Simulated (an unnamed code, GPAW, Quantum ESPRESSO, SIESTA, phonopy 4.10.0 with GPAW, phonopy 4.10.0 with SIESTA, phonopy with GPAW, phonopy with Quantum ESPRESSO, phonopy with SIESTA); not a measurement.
# KAl (Pm-3m): bases and programs for finite displacements, part 2 of 3

Aim: the phonons of KAl (Pm-3m) from the forces of several programs and bases.

Quantum ESPRESSO 7.5; DFT PBEsol, scalar-relativistic, plane waves, PseudoDojo norm-conserving pseudopotentials (first level; the others are named where they enter).

So far, highest frequency (cm⁻¹): step 5 (from forces to phonons, Quantum ESPRESSO PBEsol (own cell)) 167.

The structure was built from a prototype and need not be the compound's stable phase.

**8. Force constants by phonopy, GPAW LDA (own cell)**

Level of this step: DFT LDA, scalar-relativistic, plane waves, GPAW PAW setups (phonopy 4.10.0 with GPAW).

The input, phonons.py:

```python
import numpy as np
import phonopy

ph = phonopy.load('phonopy_disp.yaml', produce_fc=False, is_nac=False)
f = np.load('forces.npy')
ph.forces = f - f.mean(axis=1, keepdims=True)
ph.produce_force_constants()
ph.symmetrize_force_constants()
ph.run_mesh([2, 2, 2], is_gamma_center=True)
for q, w, x in zip(ph.mesh.qpoints, ph.mesh.weights, ph.mesh.frequencies):
    print('q', np.round(q, 4), 'weight', w, 'THz', np.round(x, 3))
ph.run_mesh([15, 15, 15], is_gamma_center=True)
ph.run_thermal_properties(temperatures=[100, 300], cutoff_frequency=0.05)
for t, F, S, C in zip(*ph.thermal_properties.thermal_properties):
    print(f'T {t:.0f} K  F {F:.3f} kJ/mol  S {S:.3f} J/K/mol  Cv {C:.3f} J/K/mol')
```

Command:

```bash
python phonons.py
```

The program printed:

```text
q [0. 0. 0.] weight 1 THz [-0.    -0.     0.     5.234  5.234  5.234]
q [-0.5  0.   0. ] weight 3 THz [-1.429  3.373  3.373  4.023  4.283  4.283]
q [-0.5 -0.5  0. ] weight 3 THz [-3.035 -3.035  3.261  4.493  4.807  4.807]
q [-0.5 -0.5 -0.5] weight 1 THz [-1.777 -1.777 -1.777  4.138  4.138  4.138]
T 100 K  F 2.601 kJ/mol  S 23.152 J/K/mol  Cv 29.343 J/K/mol
T 300 K  F -6.369 kJ/mol  S 61.074 J/K/mol  Cv 37.377 J/K/mol
```

Numbers from this step:

```
share of modes beyond 3i cm⁻¹ on the dense interpolated mesh       : 0.2261
lowest frequency on the path                                       : -101.3 cm⁻¹
highest optical zone-centre mode (no LO-TO term)                   : 174.6 cm⁻¹
lowest optical zone-centre mode                                    : 174.6 cm⁻¹
lowest mode on the q mesh (acoustic ones at the zone centre apart) : -101.2 cm⁻¹
```

No LO-TO term; unit eigenvectors of the mass-weighted matrix. Modes at Γ, with each element's share of the kinetic energy:

| mode | frequency (cm⁻¹) | symmetry | Al % | K % |
| --- | --- | --- | --- | --- |
| 1 | 0.0 | T1u | 41 | 59 |
| 2 | 0.0 | T1u | 41 | 59 |
| 3 | 0.0 | T1u | 41 | 59 |
| 4 | 174.6 | T1u | 59 | 41 |
| 5 | 174.6 | T1u | 59 | 41 |
| 6 | 174.6 | T1u | 59 | 41 |

Frequencies (cm⁻¹) at each irreducible wavevector; negative means imaginary. Frequencies by wavevector:

| q (fractions) | star | mode 1 | mode 2 | mode 3 | mode 4 | mode 5 | mode 6 |
| --- | --- | --- | --- | --- | --- | --- | --- |
| 0 0 0 | 1 | 0 | 0 | 0 | 174.6 | 174.6 | 174.6 |
| -0.5 0 0 | 3 | -47.65 | 112.5 | 112.5 | 134.2 | 142.9 | 142.9 |
| -0.5 -0.5 0 | 3 | -101.2 | -101.2 | 108.8 | 149.9 | 160.3 | 160.3 |
| -0.5 -0.5 -0.5 | 1 | -59.28 | -59.28 | -59.28 | 138 | 138 | 138 |

Phonopy, no LO-TO term. The phonon branches at the labelled points (cm⁻¹):

| point | branch 1 | branch 2 | branch 3 | branch 4 | branch 5 | branch 6 |
| --- | --- | --- | --- | --- | --- | --- |
| Γ | 0 | 0 | 0 | 175 | 175 | 175 |
| halfway | 18 | 69 | 69 | 151 | 164 | 164 |
| X | -48 | 112 | 112 | 134 | 143 | 143 |
| halfway | -85 | 45 | 111 | 142 | 146 | 158 |
| M | -101 | -101 | 109 | 150 | 160 | 160 |
| halfway | -59 | 89 | 92 | 123 | 158 | 165 |
| Γ | 0 | 0 | 0 | 175 | 175 | 175 |
| halfway | 32 | 32 | 77 | 135 | 152 | 152 |
| R | -59 | -59 | -59 | 138 | 138 | 138 |
| halfway | -86 | 47 | 96 | 124 | 142 | 159 |
| X | -48 | 112 | 112 | 134 | 143 | 143 |
| jump to R | -59 | -59 | -59 | 138 | 138 | 138 |
| halfway | -85 | -85 | 97 | 124 | 151 | 151 |
| M | -101 | -101 | 109 | 150 | 160 | 160 |

The phonon branches as a text plot (rows in cm⁻¹):

```
    169 |****               ***********
    157 |  * **   ************ *       **          *****      ***
    146 |   ** *************  *      *   *****  *****   ** *** **
    134 |     ***  *        **        * *  ********  *** ***
    123 |        **                    *           ******   ***
    111 |      ************                          * ***    ***
    100 |     *            **         **            *        *
     88 |                    *                        *
     77 |    *     *         **      *  *          *        *
     65 |   *               * **                     *
     54 |                      *    *             *
     42 |  *                    *        *          *
     31 |                       *  *  ***
     19 | ***                    *  **   *       * *       *
      8 |**  *                     *
     -4 |                        **
    -15 |                  *    *         *
    -27 |                      *
    -38 |     *     *         *           **    * *
    -50 |      **            *              **  **      **
    -61 |        **  *    *                *****       *  *
    -73 |                   *                   **         *
    -84 |          *     ***                      *****     **
    -96 |           ******                                    ***
         Γ      X      M          Γ            R        X|R     M
```

The phonon density of states has structure finer than the step of the table below, so its rows give means over 10 cm⁻¹, whole bins alone (the curve runs from -110 to 190 cm⁻¹). Peaks (cm⁻¹: height): Al -85.8: 0.0218, 42.6: 0.0114, 82.2: 0.0154, 104.9: 0.0186, 133.2: 0.0192, 148.3: 0.0363, 159.6: 0.0429; K 110.5: 0.0354, 133.2: 0.0396, 159.6: 0.0671.

Phonopy on the run's constants, 15x15x15 mesh, Gaussian sigma 2.1 cm-1. Table of phonon density of states by wavenumber; means over each step; values in 1/cm⁻¹/cell:

| wavenumber (cm⁻¹) | Al | K |
| --- | --- | --- |
| -100 | 0.00433 | 0.00121 |
| -90 | 0.0157 | 0.00407 |
| -80 | 0.0209 | 0.00507 |
| -70 | 0.0170 | 0.00398 |
| -60 | 0.0156 | 0.00420 |
| -50 | 0.0118 | 0.00369 |
| -40 | 0.00824 | 0.00322 |
| -30 | 0.00615 | 0.00254 |
| -20 | 0.00312 | 0.00212 |
| -10 | 0.00164 | 1.0e-3 |
| 0 | 4.2e-5 | 5.4e-5 |
| 10 | 2.8e-4 | 3.3e-4 |
| 20 | 6.4e-4 | 6.6e-4 |
| 30 | 0.00271 | 0.00168 |
| 40 | 0.00733 | 0.00336 |
| 50 | 0.00763 | 0.00338 |
| 60 | 0.00630 | 0.00405 |
| 70 | 0.00541 | 0.00506 |
| 80 | 0.0139 | 0.00838 |
| 90 | 0.0100 | 0.00757 |
| 100 | 0.0143 | 0.0165 |
| 110 | 0.0107 | 0.0292 |
| 120 | 0.00301 | 0.0205 |
| 130 | 0.0135 | 0.0351 |
| 140 | 0.0202 | 0.0312 |
| 150 | 0.0334 | 0.0415 |
| 160 | 0.0347 | 0.0506 |
| 170 | 0.0110 | 0.00965 |
| 180 | 3.9e-4 | 2.8e-4 |

The thermal lines of the log leave the imaginary modes out and are not taken as results.

The highest mode goes from 167 cm⁻¹ in the first level to 175 cm⁻¹, in a cell 5.5 % smaller, which alone would push it that way.

**9. The two compared: Quantum ESPRESSO PBEsol PseudoDojo 66 (own cell) and GPAW LDA 600 (own cell)**

Modes are matched by rank at each shared wavevector, so modes of unlike symmetry can be paired where their order differs.

Numbers from this step:

```
root-mean-square difference             : 5.39 cm⁻¹
largest difference                      : 10.26 cm⁻¹
root-mean-square difference on the path : 5.9 cm⁻¹
largest difference on the path          : 30 cm⁻¹
```

The 12 of 21 modes that differ most. Frequencies side by side:

| q (reciprocal lattice) | mode | Quantum ESPRESSO PBEsol PseudoDojo 66 (own cell) (cm⁻¹) | GPAW LDA 600 (own cell) (cm⁻¹) |
| --- | --- | --- | --- |
| 0 0 0 | 4 | 167.3 | 174.6 |
| 0 0 0 | 5 | 167.3 | 174.6 |
| 0 0 0 | 6 | 167.3 | 174.6 |
| -0.5 0 0 | 1 | -57.91 | -47.65 |
| -0.5 0 0 | 2 | 107.5 | 112.5 |
| -0.5 0 0 | 4 | 128.1 | 134.2 |
| -0.5 0 0 | 5 | 137.4 | 142.9 |
| -0.5 0 0 | 6 | 137.4 | 142.9 |
| -0.5 -0.5 0 | 3 | 103.6 | 108.8 |
| -0.5 -0.5 0 | 4 | 144.5 | 149.9 |
| -0.5 -0.5 0 | 5 | 154.6 | 160.3 |
| -0.5 -0.5 0 | 6 | 154.6 | 160.3 |

Lines: Quantum ESPRESSO PBEsol PseudoDojo 66 (own cell). Phonon branches along the path, in cm⁻¹:

| point | branch 1 | branch 2 | branch 3 | branch 4 | branch 5 | branch 6 |
| --- | --- | --- | --- | --- | --- | --- |
| Γ | 0 | 0 | 0 | 167 | 167 | 167 |
| halfway | -12 | 66 | 66 | 144 | 158 | 158 |
| X | -58 | 108 | 108 | 128 | 137 | 137 |
| halfway | -87 | 39 | 106 | 136 | 141 | 152 |
| M | -100 | -100 | 104 | 144 | 155 | 155 |
| halfway | -60 | 85 | 86 | 118 | 151 | 158 |
| Γ | 0 | 0 | 0 | 167 | 167 | 167 |
| halfway | 26 | 26 | 71 | 130 | 146 | 146 |
| R | -61 | -61 | -61 | 133 | 133 | 133 |
| halfway | -87 | 43 | 91 | 119 | 136 | 153 |
| X | -58 | 108 | 108 | 128 | 137 | 137 |
| R | -61 | -61 | -61 | 133 | 133 | 133 |
| halfway | -85 | -85 | 93 | 119 | 146 | 146 |
| M | -100 | -100 | 104 | 144 | 155 | 155 |

The same for GPAW LDA 600 (own cell):

| point | branch 1 | branch 2 | branch 3 | branch 4 | branch 5 | branch 6 |
| --- | --- | --- | --- | --- | --- | --- |
| Γ | 0 | 0 | 0 | 175 | 175 | 175 |
| X | -48 | 112 | 112 | 134 | 143 | 143 |
| M | -101 | -101 | 109 | 150 | 160 | 160 |
| Γ | 0 | 0 | 0 | 175 | 175 | 175 |
| R | -59 | -59 | -59 | 138 | 138 | 138 |
| X | -48 | 112 | 112 | 134 | 143 | 143 |
| R | -59 | -59 | -59 | 138 | 138 | 138 |
| M | -101 | -101 | 109 | 150 | 160 | 160 |

The first set of phonon branches as a text plot (rows in cm⁻¹):

```
    169 |**                    ******
    157 |  ***      *************   ***             ***        **
    146 |   * *  ************  *     * *****     ***   **   *** *
    134 |    *******       *  *         ************** *****   *
    123 |      ** *         **        **          *** * **  ***
    111 |       ****                                 *****    **
    100 |      *  * ********          **                        *
     88 |     *             **                      *        *
     77 |    *               **      *             *  *     *
     65 |   *      *        * *         *            *
     54 |                      *    *             *
     42 |  *                   **                   *
     31 |                       *  *  ****
     19 | **                     *  **   *
      8 |**                        *               *
     -4 |                        **              *
    -15 |   *                   *                          *
    -27 |    *             *   *          *
    -38 |           *         *           **      *
    -50 |     *              *              *   **
    -61 |      ***   *                     ******       ***
    -73 |         *       * *                   **     *   *
    -84 |          *     ***                      *****     **
    -96 |           ******                                    ***
         Γ      X      M          Γ            R         R      M
```

Differences on the mesh leave out the acoustic modes at Γ and count each listed wavevector once.

The largest difference on the solved modes is 10.3 cm⁻¹, 6.1 % of the first level's highest frequency, between 58i and 48i cm⁻¹ as paired by rank; along the path, away from Γ and branch by branch, the interpolated bands part by up to 30 cm⁻¹.

**10. The level's own cell, SIESTA PBEsol TZP**

A level has its own equilibrium cell, which is sought here; levels that aren't relaxed below take the first one's cell. Strictly confined atomic orbitals (TZP) keep the basis small; forces then carry an error of the basis and a ripple from the real-space grid.

This step: DFT PBEsol, numerical atomic orbitals (TZP), PseudoDojo norm-conserving pseudopotentials converted to PSML (SIESTA 5.4.2).

The input, relax.py:

```python
import os
import numpy as np
from ase.io import read, write
from ase.units import Rydberg
from ase.calculators.siesta import Siesta
from ase.calculators.siesta.parameters import Species
from ase.constraints import FixSymmetry
from ase.optimize import BFGS
from ase.filters import FrechetCellFilter

def calculator(label):
    return Siesta(label='siesta', directory=label, command='mpirun -n 4 siesta < PREFIX.fdf > PREFIX.out', xc='PBEsol', basis_set='TZP',
                  energy_shift=0.005 * Rydberg, mesh_cutoff=800 * Rydberg, spin='non-polarized', pseudo_path=os.path.abspath('pseudo'), symlink_pseudos=True,
                  species=[Species(symbol=e, basis_set='TZP', pseudopotential=e + '.psml') for e in ['Al', 'K']],
                  fdf_arguments={'kgrid.MonkhorstPack': ['10 0 0 0.0', '0 10 0 0.0', '0 0 10 0.0'], 'SCF.DM.Tolerance': 1e-6, 'MaxSCFIterations': 200, 'SCF.MustConverge': True,
                                 'ElectronicTemperature': '0.1 eV', 'SCF.Mixer.Weight': 0.2, 'SCF.Mixer.History': 8, 'Diag.ParallelOverK': True,
                                 'Grid.CellSampling': ['0.5 0.5 0.0', '0.5 0.0 0.5', '0.0 0.5 0.5']})

atoms = read('POSCAR')
atoms.set_constraint(FixSymmetry(atoms, symprec=1e-3))
atoms.calc = calculator('relax')
opt = BFGS(FrechetCellFilter(atoms), trajectory='relax.traj')
if not opt.run(fmax=0.002, steps=80):
    raise RuntimeError('relaxation not converged')
print('cell', atoms.cell.cellpar().round(4), 'volume per atom', round(atoms.get_volume() / len(atoms), 4))
```

The input, POSCAR:

```
Al K 
 1.0000000000000000
     4.0406184000000014    0.0000000000000000    0.0000000000000000
     0.0000000000000000    4.0406184000000014    0.0000000000000000
     0.0000000000000000    0.0000000000000000    4.0406184000000014
 Al  K  
   1   1
Direct
  0.0000000000000000  0.0000000000000000  0.0000000000000000
  0.5000000000000000  0.5000000000000000  0.5000000000000000
```

Command:

```bash
python relax.py
```

The program printed:

```text
[clock times left out]
Step          Energy          fmax
BFGS:    0     -877.670160        0.188592
BFGS:    1     -877.671620        0.174003
BFGS:    2     -877.680322        0.010623
BFGS:    3     -877.680352        0.000467
cell [ 4.1159  4.1159  4.1159 90.     90.     90.    ] volume per atom 34.8628
```

Step by step:

| step | energy less that of the first step (eV) | volume (Å³) |
| --- | --- | --- |
| 1 | 0.0000 | 65.97 |
| 2 | -0.0015 | 66.24 |
| 3 | -0.0102 | 69.51 |
| 4 | -0.0102 | 69.73 |

| conventional cell, symmetrised | before | after | change |
| --- | --- | --- | --- |
| a (Å) | 4.041 | 4.116 | +1.9 % |
| b (Å) | 4.041 | 4.116 | +1.9 % |
| c (Å) | 4.041 | 4.116 | +1.9 % |
| volume (Å³/atom) | 32.98 | 34.86 | +5.7 % |

Final coordinates:

```xyz
2
Lattice="4.1159 0.0000 0.0000 0.0000 4.1159 0.0000 0.0000 0.0000 4.1159" Properties=species:S:1:pos:R:3 pbc="T T T"
Al    0.0000    0.0000    0.0000
K     2.0579    2.0579    2.0579
```

Worked out from the results:

* volume per atom: 34.86 Å³

Its volume is 5.7 % above that of the first level, more than one functional should allow: the basis or the potentials of one of the two are at fault.

**11. Forces on displaced supercells, SIESTA PBEsol TZP (own cell)**

The input, forces.py:

```python
import os
import numpy as np
from ase.io import read, write
from ase.units import Rydberg
from ase.calculators.siesta import Siesta
from ase.calculators.siesta.parameters import Species
from glob import glob

def calculator(label):
    return Siesta(label='siesta', directory=label, command='mpirun -n 4 siesta < PREFIX.fdf > PREFIX.out', xc='PBEsol', basis_set='TZP',
                  energy_shift=0.005 * Rydberg, mesh_cutoff=800 * Rydberg, spin='non-polarized', pseudo_path=os.path.abspath('pseudo'), symlink_pseudos=True,
                  species=[Species(symbol=e, basis_set='TZP', pseudopotential=e + '.psml') for e in ['Al', 'K']],
                  fdf_arguments={'kgrid.MonkhorstPack': ['4 0 0 0.0', '0 4 0 0.0', '0 0 4 0.0'], 'SCF.DM.Tolerance': 1e-6, 'MaxSCFIterations': 200, 'SCF.MustConverge': True,
                                 'ElectronicTemperature': '0.1 eV', 'SCF.Mixer.Weight': 0.2, 'SCF.Mixer.History': 8, 'Diag.ParallelOverK': True,
                                 'Grid.CellSampling': ['0.5 0.5 0.0', '0.5 0.0 0.5', '0.0 0.5 0.5']})

forces = []
for name in sorted(glob('POSCAR-*')):
    atoms = read(name, format='vasp')
    atoms.calc = calculator(name.replace('POSCAR', 'disp'))
    forces.append(atoms.get_forces())
    print(name, 'energy', round(atoms.get_potential_energy(), 6), 'eV  largest force', round(float(abs(forces[-1]).max()), 5), 'eV/A', flush=True)
np.save('forces.npy', np.array(forces))
```

The input, POSCAR:

```
Al K 
 1.0000000000000000
     4.1158932000000021    0.0000000000000000    0.0000000000000000
     0.0000000000000000    4.1158932000000021    0.0000000000000000
     0.0000000000000000    0.0000000000000000    4.1158932000000021
 Al  K  
   1   1
Direct
  0.0000000000000000  0.0000000000000000  0.0000000000000000
  0.5000000000000000  0.5000000000000000  0.5000000000000000
```

The input, displace.py:

```python
import phonopy
from phonopy.interface.calculator import read_crystal_structure, write_supercells_with_displacements

cell, info = read_crystal_structure('POSCAR', interface_mode='vasp')
ph = phonopy.Phonopy(cell, supercell_matrix=[2, 2, 2], primitive_matrix='P')
ph.generate_displacements(distance=0.01)
write_supercells_with_displacements('vasp', ph.supercell, ph.supercells_with_displacements)
ph.save('phonopy_disp.yaml')
print(len(ph.supercells_with_displacements), 'displaced supercells of', len(ph.supercell), 'atoms')
```

Command:

```bash
python displace.py
python forces.py
```

The program printed:

```text
POSCAR-001 energy -7020.836035 eV  largest force 0.00967 eV/A
POSCAR-002 energy -7020.835972 eV  largest force 0.02088 eV/A
```

Numbers from this step:

```yaml
net_force_left_over_by_displaced_cell: 1.00e-5, 7.00e-5 eV/Å
```

The largest force components lie between 0.0097 and 0.021 eV/Å.

**12. Force constants by phonopy, SIESTA PBEsol TZP (own cell)**

phonons.py is that of step 8.

Command:

```bash
python phonons.py
```

The program printed:

```text
q [0. 0. 0.] weight 1 THz [-0.     0.     0.     5.085  5.085  5.085]
q [-0.5  0.   0. ] weight 3 THz [-1.298  3.243  3.243  3.888  4.096  4.096]
q [-0.5 -0.5  0. ] weight 3 THz [-2.801 -2.801  3.099  4.255  4.841  4.841]
q [-0.5 -0.5 -0.5] weight 1 THz [-1.039 -1.039 -1.039  4.062  4.062  4.062]
T 100 K  F 2.464 kJ/mol  S 24.340 J/K/mol  Cv 29.918 J/K/mol
T 300 K  F -6.800 kJ/mol  S 62.705 J/K/mol  Cv 37.674 J/K/mol
```

Worked out from the results:

* share of modes beyond 3i cm⁻¹ on the dense interpolated mesh: 0.2186
* lowest frequency on the path: -93.42 cm⁻¹
* highest optical zone-centre mode (no LO-TO term): 169.6 cm⁻¹
* lowest optical zone-centre mode: 169.6 cm⁻¹
* lowest mode on the q mesh (acoustic ones at the zone centre apart): -93.42 cm⁻¹

No LO-TO term; unit eigenvectors of the mass-weighted matrix. The modes at Γ (shares of kinetic energy by element, %):

| mode | frequency (cm⁻¹) | symmetry | Al % | K % |
| --- | --- | --- | --- | --- |
| 1 | 0.0 | T1u | 41 | 59 |
| 2 | 0.0 | T1u | 41 | 59 |
| 3 | 0.0 | T1u | 41 | 59 |
| 4 | 169.6 | T1u | 59 | 41 |
| 5 | 169.6 | T1u | 59 | 41 |
| 6 | 169.6 | T1u | 59 | 41 |

Frequencies (cm⁻¹) at each irreducible wavevector; negative means imaginary. Frequencies by wavevector:

| q (fractions) | star | mode 1 | mode 2 | mode 3 | mode 4 | mode 5 | mode 6 |
| --- | --- | --- | --- | --- | --- | --- | --- |
| 0 0 0 | 1 | 0 | 0 | 0 | 169.6 | 169.6 | 169.6 |
| -0.5 0 0 | 3 | -43.3 | 108.2 | 108.2 | 129.7 | 136.6 | 136.6 |
| -0.5 -0.5 0 | 3 | -93.42 | -93.42 | 103.4 | 141.9 | 161.5 | 161.5 |
| -0.5 -0.5 -0.5 | 1 | -34.65 | -34.65 | -34.65 | 135.5 | 135.5 | 135.5 |

The thermal lines of the log leave the imaginary modes out and are not taken as results.

The highest mode goes from 167.3 cm⁻¹ in the first level to 169.6 cm⁻¹, in a cell 5.7 % larger.

(Part 2 of 3 ends here.)

[Host names and launcher messages were left out of these logs when they were recorded.]

[Logs are printed without paths, hosts, clocks, repeated set-up lines and the standing remarks that a program may print on its own settings, such as how far it seeks lower states.]

[Hosts, paths, dates, database ids (printed as entryN), source tags and the programs' standing remarks are cut or masked in the printed files.]
